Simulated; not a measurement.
## CuAgI2: complex band structure

A new crystal, CuAgI2: structure, gap and complex bands. It is built by putting Cu for part of the Ag in the AgI structure of space group P6_3mc, with the volume rescaled by atomic radii. The parent structure comes from the Materials Project.

Method: PBEsol DFT, plane waves, PAW files, in the first sound run; inputs show where later runs differ.

Report form: the programs' logs are mostly left out.

The structure was built from a prototype and need not be the compound's stable phase.

### 1. Set-up

Symmetry: P3m1, No. 156, trigonal system. Conventional cell: a = 4.595 Å, b = 4.595 Å, c = 7.449 Å, α = 90.00°, β = 90.00°, γ = 120.00°. Nearest to Ag lie 4 I at 2.80 to 2.82 Å. Nearest to Cu lie 4 I at 2.80 to 2.82 Å. Nearest to I lie 3 Cu at 2.80 Å and 1 Ag at 2.82 Å. I has 3 Ag at 2.80 Å and 1 Cu at 2.82 Å nearest. It derives from AgI. Cu for part of the Ag in the AgI structure of space group P6_3mc. Farther neighbours and most contacts between anions are not listed.

### 2. Relaxing the new crystal

The substituted atoms don't fit the parent's cell, so cell and atoms relax together. A small smearing keeps the run stable in case the gap closes on the way.

input.yaml reads:

```yaml
crystal:
  lattice:
    - [4.5947387779, 0.0, 0.0]
    - [-2.2973693889, 3.9791605054, 0.0]
    - [0.0, 0.0, 7.4492741062]
  atoms:
    - { symbol: Ag, position: [0.3333333333, 0.6666666667, 0.00098414] }
    - { symbol: Cu, position: [0.6666666667, 0.3333333333, 0.50098414] }
    - { symbol: I, position: [0.3333333333, 0.6666666667, 0.37891586] }
    - { symbol: I, position: [0.6666666667, 0.3333333333, 0.87891586] }
kpoints:
  mp_grid: { grid: [6, 6, 4] }
scf:
  occupations: { method: gaussian, width: 0.03 }
hamiltonian:
  xc: pbesol
output:
  forces: true
  stress: true
relax:
  f_tol: 0.02
  max_steps: 60
  cell: {}
```

On the command line:

```sh
dft run input.yaml --threads 2 --pin off --max-ram 4096MiB --backend cpu --events-out ev --progress --plain --runs-dir out
```

Wall time 30 s (2 threads of Intel Xeon Platinum 8488C (Sapphire Rapids), shared host); peak memory 0.52 GiB.

The steps of the relaxation:

```tsv
step	energy less that of the first step (eV)	largest force component (eV/Å)	pressure (GPa)	volume (Å³)
1	0.0000	0.6524	-3.48	136.20
2	-0.3156	0.3719	-0.73	121.30
3	-0.3463	0.1336	0.41	117.38
4	-0.3528	0.0356	0.00	118.35
5	-0.3541	0.0107	0.02	118.18
6*	-0.3499	0.0111	0.01	118.18
```

Relaxation steps marked * repeat the geometry before them on a plane-wave basis chosen anew for their cell, so energy and pressure can jump there.

Forces are held to the 6 operations that the run works with; a distortion that breaks them can't arise in this run.

```tsv
conventional cell, symmetrised	before	after	change
a (Å)	4.595	4.322	-5.9 %
b (Å)	4.595	4.322	-5.9 %
c (Å)	7.449	7.305	-1.9 %
volume (Å³/atom)	34.05	29.55	-13.2 %
```

The atoms that moved most (Å, as changes of fractional coordinates times the final cell):

```tsv
atom	dx	dy	dz	length
I4	0.000	0.000	-0.202	0.202
Ag1	0.000	0.000	0.121	0.121
I3	0.000	0.000	0.104	0.104
Cu2	0.000	0.000	-0.024	0.024
```

The relaxed structure:

```cif
data_structure
_symmetry_space_group_name_H-M 'P 1'
_symmetry_Int_Tables_number 1
_cell_length_a 4.3221
_cell_length_b 4.3221
_cell_length_c 7.3052
_cell_angle_alpha 90.000
_cell_angle_beta 90.000
_cell_angle_gamma 120.000
_cell_volume 118.18
loop_
_atom_site_label
_atom_site_type_symbol
_atom_site_fract_x
_atom_site_fract_y
_atom_site_fract_z
_atom_site_occupancy
Ag1 Ag 0.33333 0.66667 0.01759 1
Cu2 Cu 0.66667 0.33333 0.49774 1
I3 I 0.33333 0.66667 0.39321 1
I4 I 0.66667 0.33333 0.85126 1
```

Numbers from this step:

```
free energy  : -28976.1328 eV
Fermi energy : 8.610 eV
pressure     : 0.01391 GPa
```

The largest force component on a free atom ends at 0.011 eV/Å.

### 3. The bulk crystal and its band edges

The energy window and the wavevectors of the next steps follow from the band edges, so these are searched first, off the mesh as well.

input.yaml reads:

```yaml
crystal:
  lattice:
    - [4.3221452307, 0.0, 0.0]
    - [-2.1610726153, 3.7430875687, 0.0]
    - [0.0, 0.0, 7.3051831033]
  atoms:
    - { symbol: Ag, position: [0.3333333333, 0.6666666667, 0.0175870599] }
    - { symbol: Cu, position: [0.6666666667, 0.3333333333, 0.4977440022] }
    - { symbol: I, position: [0.3333333333, 0.6666666667, 0.3932101291] }
    - { symbol: I, position: [0.6666666667, 0.3333333333, 0.8512588089] }
kpoints:
  mp_grid: { grid: [6, 6, 4] }
  band_path: { path: [VBM, CBM], npoints: 30 }
scf:
  occupations: { method: fixed }
hamiltonian:
  xc: pbesol
output:
  eigenvalues: true
  write_potential: true
  write_density: true
  volumetric_format: npy
```

Wall time 16 s (2 threads); peak memory 0.47 GiB; 31 s of CPU time.

Numbers from this step:

```
Fermi energy        : 8.098 eV
gap on the k-mesh   : 1.024 eV
gap on path         : 1.024 eV, by band count; negative where bands overlap
direct gap on path  : 1.024 eV
edge places on path : 0, 0 1/A along the path
```

Levels at VBM (eV): -5.32, -4.59, -4.59, -4.59, -3.87, -3.87, -3.41, -3.41, -2.46, -1.88, -1.88, -0.85, -0.85, -0.14, 0.00, 0.00, 1.02, 2.38, 5.10, 5.12, 5.12, 6.52, 6.52, 7.49.

The searched edges give 1.02 eV, as on the mesh.

### 4. Complex bands, plane (001), k-mesh 6×6×4

This step: PBEsol DFT, plane waves, PAW files; complex bands by layer matching along the plane's normal.

The same crystal is laid in a cell whose first two vectors span the (001) plane (indices of the standard conventional cell, whose axes can be ordered otherwise than in the bulk input). At fixed energy and wavevector in the plane the solver finds all kz, real and complex. A few wavevectors are listed, (0, 0) and (0.5, 0) in units of the plane's reciprocal vectors; the slowest state needn't be among them.

input.yaml reads:

```yaml
crystal:
  lattice:
    - [4.322145231, 0.0, 0.0]
    - [2.161072615, 3.743087569, 0.0]
    - [0.0, 0.0, 7.305183103]
  atoms:
    - { symbol: Ag, position: [0.6666666667, 0.6666666667, 0.0175870599] }
    - { symbol: Cu, position: [0.3333333333, 0.3333333333, 0.4977440022] }
    - { symbol: I, position: [0.6666666667, 0.6666666667, 0.3932101291] }
    - { symbol: I, position: [0.3333333333, 0.3333333333, 0.8512588089] }
kpoints:
  mp_grid: { grid: [6, 6, 4] }
scf:
  occupations: { method: fixed }
hamiltonian:
  xc: pbesol
output:
  eigenvalues: true
  transmission:
    leads: [[0, 0]]
    kpoints: [[0.0, 0.0], [0.5, 0.0]]
    e_range: [-1.0, 2.02]
    de: 0.06
```

Run time: 21 s. Hardware: 2 threads; peak memory 0.57 GiB; 30 s of CPU time.

This step gave:

- level to which the leads are filled: 0.5118 eV from the Fermi level
- decay constant at the filling level, zone centre: 0.1023 Å⁻¹
- decay constant at the filling level, slowest listed point: 0.1023 Å⁻¹

K parallel (0, 0); values up to 1.5 1/Å, a degenerate pair printed once or twice; energies at which all values exceed this have no row. The Im kz of the slowest decaying states by energy, zero at the highest filled level on the SCF mesh:

```tsv
energy (eV)	decay 1 (Å⁻¹)	decay 2 (Å⁻¹)	decay 3 (Å⁻¹)	decay 4 (Å⁻¹)
-1.00	0.274	0.769	1.02	1.12
-0.88	0.126	0.818	1.06	1.06
-0.76	0.939	1.11	-	-
-0.64	0.0573	0.937	1.16	-
-0.52	0.136	0.935	1.21	-
-0.40	0.137	0.932	1.27	-
-0.28	0.0742	0.929	1.35	-
-0.16	0.926	-	-	-
-0.04	0.0599	0.923	-	-
0.02	0.0733	0.0872	0.869	0.974
0.08	0.0829	0.170	0.836	1.00
0.20	0.0953	0.258	0.794	1.04
0.32	0.102	0.315	0.765	1.06
0.44	0.103	0.358	0.742	1.07
0.56	0.100	0.392	0.722	1.08
0.68	0.0930	0.421	0.705	1.09
0.80	0.0801	0.445	0.690	1.10
0.92	0.0577	0.466	0.676	1.10
1.04	0.484	0.664	1.11	1.31
1.16	0.501	0.653	1.11	1.32
1.28	0.515	0.643	1.11	1.35
1.40	0.528	0.634	1.11	1.38
1.52	0.539	0.627	1.10	1.44
1.64	0.550	0.623	1.10	1.44
1.76	0.559	0.624	1.09	1.35
1.88	0.567	0.635	1.08	1.28
2.00	0.575	0.678	1.04	1.22
```

K parallel (0, 0). Table of Re kz of states that move upwards by energy, zero at the highest filled level on the SCF mesh:

```tsv
energy (eV)	channel 1 (Å⁻¹)	channel 2 (Å⁻¹)	channel 3 (Å⁻¹)
-1.00	-0.308	-	-
-0.94	-0.283	-	-
-0.82	-0.240	0.129	0.129
-0.76	-0.221	0.231	0.231
-0.70	-0.203	0.316	0.316
-0.58	-0.169	-	-
-0.52	-0.152	-	-
-0.46	-0.135	-	-
-0.34	-0.101	-	-
-0.28	-0.0816	-	-
-0.16	-0.275	-0.275	-0.0296
-0.10	-0.207	-0.207	-
-0.04	-0.127	-0.127	-
0.02	-	-	-
0.08	-	-	-
0.14	-	-	-
0.20	-	-	-
0.32	-	-	-
0.38	-	-	-
0.44	-	-	-
0.56	-	-	-
0.62	-	-	-
0.68	-	-	-
0.80	-	-	-
0.86	-	-	-
0.92	-	-	-
1.04	0.0244	-	-
1.10	0.0537	-	-
1.16	0.0735	-	-
1.28	0.106	-	-
1.34	0.120	-	-
1.46	0.148	-	-
1.52	0.162	-	-
1.58	0.176	-	-
1.70	0.204	-	-
1.76	0.219	-	-
1.82	0.236	-	-
1.94	0.274	-	-
2.00	0.300	-	-
```

K parallel (0.5, 0); values up to 1.5 1/Å, a degenerate pair printed once or twice; energies at which all values exceed this have no row. Table of Im kz of the slowest decaying states by energy, zero at the highest filled level on the SCF mesh:

```tsv
energy (eV)	decay 1 (Å⁻¹)	decay 2 (Å⁻¹)	decay 3 (Å⁻¹)	decay 4 (Å⁻¹)
-1.00	0.0681	0.857	1.01	1.35
-0.88	0.171	0.878	1.03	1.39
-0.70	0.0275	0.230	0.895	1.05
-0.52	0.214	0.257	0.903	1.07
-0.40	0.266	0.269	0.906	1.08
-0.28	0.277	0.304	0.907	1.10
-0.10	0.285	0.347	0.909	1.12
0.02	0.289	0.370	0.911	1.13
0.08	0.290	0.380	0.912	1.13
0.20	0.291	0.397	0.914	1.14
0.32	0.292	0.412	0.918	1.15
0.50	0.290	0.430	0.927	1.16
0.68	0.286	0.445	0.942	1.18
0.80	0.283	0.453	0.958	1.18
0.92	0.278	0.460	0.984	1.19
1.10	0.269	0.468	1.06	1.19
1.28	0.258	0.474	1.23	1.26
1.40	0.249	0.477	1.03	1.23
1.52	0.239	0.479	0.928	1.23
1.70	0.220	0.481	0.826	1.23
1.88	0.196	0.481	0.745	1.23
2.00	0.176	0.481	0.697	1.24
```

At the listed wavevectors the last open channel is at -0.04 eV and the next at +1.04 eV on the grid. At +0.50 eV, the grid energy nearest the filling level (the middle of the gap on the SCF mesh), the slowest state at the listed wavevectors decays with κ = 0.102 Å⁻¹, its amplitude falling by e over 9.8 Å. Through 1 nm of this crystal that state's transmission falls by exp(−2 × 0.102 Å⁻¹ × 10 Å) = 0.13.

### 5. Decay over the two-dimensional zone

The listed points could miss the slowest state, so one energy near mid-gap is solved on a mesh of 12×12.

input.yaml: that of step 4 with these lines changed.

```diff
@@ -18,6 +18,2 @@
   eigenvalues: true
-  transmission:
-    leads: [[0, 0]]
-    kpoints: [[0.0, 0.0], [0.5, 0.0]]
-    e_range: [-1.0, 2.02]
-    de: 0.06
+  transmission: { leads: [[0, 0]], kmesh: [12, 12], e_range: [0.51, 0.52], de: 0.05 }
```

Wall time 13 s (2 threads); peak memory 0.64 GiB.

This step gave:

```
least decay constant on the mesh : 0.102 Å⁻¹
```

Slowest decay constant (1/Å; 0 where a channel is open) over k1 and k2. At 0.5100 eV from the Fermi level.

Values, 12 rows by 12 columns:
```
0.293 0.310 0.317 0.317 0.310 0.293 0.283 0.289 0.302 0.302 0.289 0.283
0.304 0.317 0.318 0.317 0.304 0.289 0.282 0.289 0.300 0.289 0.282 0.289
0.314 0.317 0.317 0.314 0.302 0.289 0.284 0.289 0.289 0.284 0.289 0.302
0.304 0.310 0.304 0.302 0.300 0.289 0.273 0.220 0.273 0.289 0.300 0.302
0.293 0.293 0.289 0.289 0.289 0.220 0.152 0.152 0.220 0.289 0.289 0.289
0.290 0.283 0.282 0.284 0.273 0.152 0.102 0.152 0.273 0.284 0.282 0.283
0.293 0.289 0.289 0.289 0.220 0.152 0.152 0.220 0.289 0.289 0.289 0.293
0.304 0.302 0.300 0.289 0.273 0.220 0.273 0.289 0.300 0.302 0.304 0.310
0.314 0.302 0.289 0.284 0.289 0.289 0.284 0.289 0.302 0.314 0.317 0.317
0.304 0.289 0.282 0.289 0.300 0.289 0.282 0.289 0.304 0.317 0.318 0.317
0.293 0.283 0.289 0.302 0.302 0.289 0.283 0.293 0.310 0.317 0.317 0.310
0.290 0.293 0.304 0.314 0.304 0.293 0.290 0.293 0.304 0.314 0.304 0.293
```
Columns: k1 (b1) from -0.5 to 0.417; rows upwards: k2 (b2) from -0.5 to 0.417.

The least value on the mesh is 0.102 Å⁻¹ at +0.51 eV. At that energy the listed points give about 0.102 Å⁻¹ by interpolation, so the mesh holds no clearly slower state.

### 6. Decaying states in the gap, plane (100), k-mesh 6×4×6

The same for the (100) plane, at (0, 0) and (0.5, 0), to see how the decay depends on direction.

input.yaml reads:

```yaml
crystal:
  lattice:
    - [4.322145231, 0.0, 0.0]
    - [0.0, 7.305183103, 0.0]
    - [2.161072615, 0.0, 3.743087569]
  atoms:
    - { symbol: Ag, position: [0.3333333333, 0.0175870599, 0.3333333333] }
    - { symbol: Cu, position: [0.6666666667, 0.4977440022, 0.6666666667] }
    - { symbol: I, position: [0.3333333333, 0.3932101291, 0.3333333333] }
    - { symbol: I, position: [0.6666666667, 0.8512588089, 0.6666666667] }
kpoints:
  mp_grid: { grid: [6, 4, 6] }
scf:
  occupations: { method: fixed }
hamiltonian:
  xc: pbesol
output:
  eigenvalues: true
  transmission:
    leads: [[0, 0]]
    kpoints: [[0.0, 0.0], [0.5, 0.0]]
    e_range: [-1.0, 2.02]
    de: 0.05
```

Run time: 45 s. Hardware: 2 threads; peak memory 1 GiB; 88 s of CPU time.

Numbers from this step:

```
decay constant at the filling level, zone centre          : 0.1013 Å⁻¹
decay constant at the filling level, slowest listed point : 0.1013 Å⁻¹
```

K parallel (0, 0); values up to 1.5 1/Å, a degenerate pair printed once or twice; energies at which all values exceed this have no row. The Im kz of the slowest decaying states by energy, zero at the highest filled level on the SCF mesh:

```tsv
energy (eV)	decay 1 (Å⁻¹)	decay 2 (Å⁻¹)	decay 3 (Å⁻¹)	decay 4 (Å⁻¹)
-1.000	0.320	0.659	0.902	1.07
-0.800	0.0635	0.114	0.193	0.678
-0.600	0.132	0.241	0.691	0.929
-0.400	0.162	0.306	0.698	0.939
-0.200	0.160	0.349	0.697	0.946
0.000	0.00123	0.00351	0.218	0.379
0.200	0.0824	0.270	0.310	0.397
0.400	0.0996	0.263	0.388	0.562
0.600	0.0992	0.256	0.424	0.609
0.800	0.0825	0.250	0.450	0.634
1.000	0.0298	0.243	0.470	0.641
1.200	0.233	0.484	0.638	0.705
1.400	0.220	0.495	0.629	0.682
1.600	0.203	0.502	0.614	0.659
1.800	0.181	0.506	0.596	0.637
2.000	0.152	0.508	0.572	0.614
```

K parallel (0, 0). Re kz of states that move upwards against energy, zero at the highest filled level on the SCF mesh:

```tsv
energy (eV)	channel 1 (Å⁻¹)	channel 2 (Å⁻¹)	channel 3 (Å⁻¹)	channel 4 (Å⁻¹)
-1.000	-0.760	-0.364	-0.211	-0.118
-0.800	-0.598	-0.292	-	-
-0.600	-0.630	-0.487	-0.227	-
-0.400	-0.455	-0.374	-0.167	-
-0.200	-0.298	-0.208	-0.106	-
0.000	-	-	-	-
0.200	-	-	-	-
0.400	-	-	-	-
0.600	-	-	-	-
0.800	-	-	-	-
1.000	-	-	-	-
1.200	0.0894	-	-	-
1.400	0.142	-	-	-
1.600	0.189	-	-	-
1.800	0.235	-	-	-
2.000	0.283	-	-	-
```

K parallel (0.5, 0); values up to 1.5 1/Å, a degenerate pair printed once or twice; energies at which all values exceed this have no row. The Im kz of the slowest decaying states by energy, zero at the highest filled level on the SCF mesh:

```tsv
energy (eV)	decay 1 (Å⁻¹)	decay 2 (Å⁻¹)	decay 3 (Å⁻¹)	decay 4 (Å⁻¹)
-1.000	0.0589	0.155	0.792	1.08
-0.800	0.305	0.497	1.09	1.15
-0.600	0.143	0.333	0.482	1.13
-0.400	0.217	0.344	0.487	1.15
-0.200	0.253	0.348	0.494	1.15
0.000	0.275	0.349	0.500	1.15
0.200	0.288	0.347	0.503	1.14
0.400	0.296	0.343	0.504	1.13
0.600	0.300	0.338	0.503	1.11
0.800	0.300	0.332	0.501	1.10
1.000	0.296	0.325	0.497	1.08
1.200	0.288	0.317	0.491	1.07
1.400	0.278	0.307	0.483	1.05
1.600	0.264	0.296	0.474	1.03
1.800	0.247	0.283	0.463	1.00
2.000	0.227	0.268	0.451	0.978
```

At the listed wavevectors the last open channel is at -0.05 eV and the next at +1.05 eV on the grid. At +0.50 eV, the grid energy nearest the filling level (the middle of the gap on the SCF mesh), the slowest state at the listed wavevectors decays with κ = 0.101 Å⁻¹, its amplitude falling by e over 9.9 Å; the first such run, plane (001), gave 0.102 Å⁻¹.

### 7. Band edges at another level

This step: LDA DFT, plane waves, PAW files.

The edges again with LDA, at the same atoms.

input.yaml reads:

```yaml
crystal:
  lattice:
    - [4.3221452307, 0.0, 0.0]
    - [-2.1610726153, 3.7430875687, 0.0]
    - [0.0, 0.0, 7.3051831033]
  atoms:
    - { symbol: Ag, position: [0.3333333333, 0.6666666667, 0.0175870599] }
    - { symbol: Cu, position: [0.6666666667, 0.3333333333, 0.4977440022] }
    - { symbol: I, position: [0.3333333333, 0.6666666667, 0.3932101291] }
    - { symbol: I, position: [0.6666666667, 0.3333333333, 0.8512588089] }
kpoints:
  mp_grid: { grid: [6, 6, 4] }
  band_path: { path: [VBM, CBM], npoints: 30 }
scf:
  occupations: { method: fixed }
hamiltonian:
  xc: lda
output:
  eigenvalues: true
```

Elapsed: 21 s, on 2 threads; peak memory 0.46 GiB.

This step gave:

```yaml
free_energy: -28726.0020 eV
fermi_energy: 7.877 eV
gap_on_the_k_mesh: 0.9328 eV
gap_on_path: 0.9328 eV, by band count; negative where bands overlap
direct_gap_on_path: 0.9328 eV
```

Levels at VBM (eV): -5.30, -4.57, -4.57, -4.57, -3.86, -3.86, -3.40, -3.40, -2.47, -1.92, -1.92, -0.84, -0.84, -0.14, 0.00, 0.00, 0.93, 2.33, 5.10, 5.13, 5.13, 6.53, 6.53, 7.43.

The searched edges give 0.933 eV, as on the mesh.

For the gap on the k-mesh, step 3 gave 1.02 eV; this run, with LDA, gives 0.933 eV.

### 8. Complex bands at another level

This step: LDA DFT, plane waves, PAW files; complex bands by layer matching along the plane's normal.

The complex bands at that level, over its own gap, at (0, 0) and (0.5, 0).

input.yaml reads:

```yaml
crystal:
  lattice:
    - [4.322145231, 0.0, 0.0]
    - [2.161072615, 3.743087569, 0.0]
    - [0.0, 0.0, 7.305183103]
  atoms:
    - { symbol: Ag, position: [0.6666666667, 0.6666666667, 0.0175870599] }
    - { symbol: Cu, position: [0.3333333333, 0.3333333333, 0.4977440022] }
    - { symbol: I, position: [0.6666666667, 0.6666666667, 0.3932101291] }
    - { symbol: I, position: [0.3333333333, 0.3333333333, 0.8512588089] }
kpoints:
  mp_grid: { grid: [6, 6, 4] }
scf:
  occupations: { method: fixed }
hamiltonian:
  xc: lda
output:
  eigenvalues: true
  transmission:
    leads: [[0, 0]]
    kpoints: [[0.0, 0.0], [0.5, 0.0]]
    e_range: [-1.0, 1.93]
    de: 0.06
```

It took 25 s on 2 threads; peak memory 0.57 GiB.

This step gave:

- level to which the leads are filled: 0.4664 eV from the Fermi level
- decay constant at the filling level, zone centre: 0.09537 Å⁻¹
- decay constant at the filling level, slowest listed point: 0.0954 Å⁻¹

K parallel (0, 0); values up to 1.5 1/Å, a degenerate pair printed once or twice; energies at which all values exceed this have no row. Im kz of the slowest decaying states against energy, zero at the highest filled level on the SCF mesh:

```tsv
energy (eV)	decay 1 (Å⁻¹)	decay 2 (Å⁻¹)	decay 3 (Å⁻¹)	decay 4 (Å⁻¹)
-1.00	0.277	0.783	1.03	1.10
-0.88	0.141	0.841	1.04	1.08
-0.70	0.937	1.15	-	-
-0.58	0.0944	0.934	1.20	-
-0.40	0.125	0.930	1.30	-
-0.28	0.0546	0.927	1.39	-
-0.16	0.924	-	-	-
0.02	0.0711	0.0862	0.837	1.00
0.14	0.0861	0.218	0.794	1.04
0.32	0.0955	0.313	0.752	1.07
0.44	0.0954	0.356	0.731	1.08
0.56	0.0906	0.390	0.712	1.09
0.74	0.0725	0.431	0.688	1.10
0.86	0.0473	0.454	0.674	1.11
1.04	0.483	0.656	1.11	1.30
1.16	0.499	0.645	1.11	1.31
1.28	0.513	0.635	1.11	1.33
1.46	0.532	0.622	1.11	1.39
1.58	0.543	0.616	1.11	1.45
1.76	0.557	0.615	1.10	1.38
1.88	0.566	0.627	1.09	1.30
```

[end of part 1 of 2]

[Logs are printed without paths, hosts, clocks, repeated set-up lines and the standing remarks that a program may print on its own settings, such as how far it seeks lower states.]

[Hosts, paths, dates, database ids (printed as entryN), source tags and the programs' standing remarks are cut or masked in the printed files.]

[New means built here by substitution; the compound itself may be known and measured.]
